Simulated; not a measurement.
# Calculated records

```json
{"subject": "TiGe2N4 bilayer (AB) in a perpendicular field", "lattice_ang": [[3.0041, 0.0, -0.0], [-1.5021, 2.6016, 0.0], [0.0, 0.0, 35.1366]], "atoms": [["N", 0.0, 1.0, 0.2561], ["Ge", 0.3333, 0.6667, 0.2731], ["N", 0.3333, 0.6667, 0.3259], ["Ti", 0.0, 1.0, 0.3582], ["N", 0.3333, 0.6667, 0.3905], ["Ge", 0.3333, 0.6667, 0.4432], ["N", 0.0, 1.0, 0.4601], ["N", 0.3333, 0.6667, 0.5398], ["Ge", 0.6667, 0.3333, 0.5568], ["N", 0.6667, 0.3333, 0.6095], ["Ti", 0.3333, 0.6667, 0.6418], ["N", 0.6667, 0.3333, 0.6741], ["Ge", 0.6667, 0.3333, 0.7269], ["N", 0.3333, 0.6667, 0.7439]], "method": "plane-wave DFT, LDA, built-in PAW (and 4 further levels or steps)", "program": "unnamed code", "settings_of_one_run": "cutoff 420 eV, 18×18×1 k-mesh, Fermi-Dirac occupations, smearing width 0.05 eV, 2 layers, stack TiGe2N4 bilayer (AB), PAW set soft 2", "cost": "11 runs, 17 min in all on 4 threads of Intel Xeon Platinum 8488C (Sapphire Rapids), shared host (the runs of this entry)", "notes": "The program’s warnings: xc potential rough in thin density. Semilocal functionals give gaps that are too small, and excitons are not included. The field series itself is without spin-orbit coupling. The outer anions sit over the metal atoms, one of several polytypes of such layers and not the lowest for every compound.", "results": {"gap_without_field": "0.924 eV", "ionisation_energy_upper_face": "6.80 eV", "electron_affinity_upper_face": "5.87 eV", "step_between_the_vacuum_levels": "-0.154 eV", "equivalent_conductor_thickness_atoms_held": "16.5 Å", "largest_split_over_2k_that_stays_linear_in_k_at_0p2_v_a": "0.0269 eV Å"}}
```

[Logs are printed without paths, hosts, clocks, repeated set-up lines and the standing remarks that a program may print on its own settings, such as how far it seeks lower states.]

[Hosts, paths, dates, database ids (printed as entryN), source tags and the programs' standing remarks are cut or masked in the printed files.]

[Maps of the electrostatic potential energy from the program leave out the sawtooth potential of an applied field or a dipole correction, so their vacuum need not be flat; planar profiles and work functions include it.]
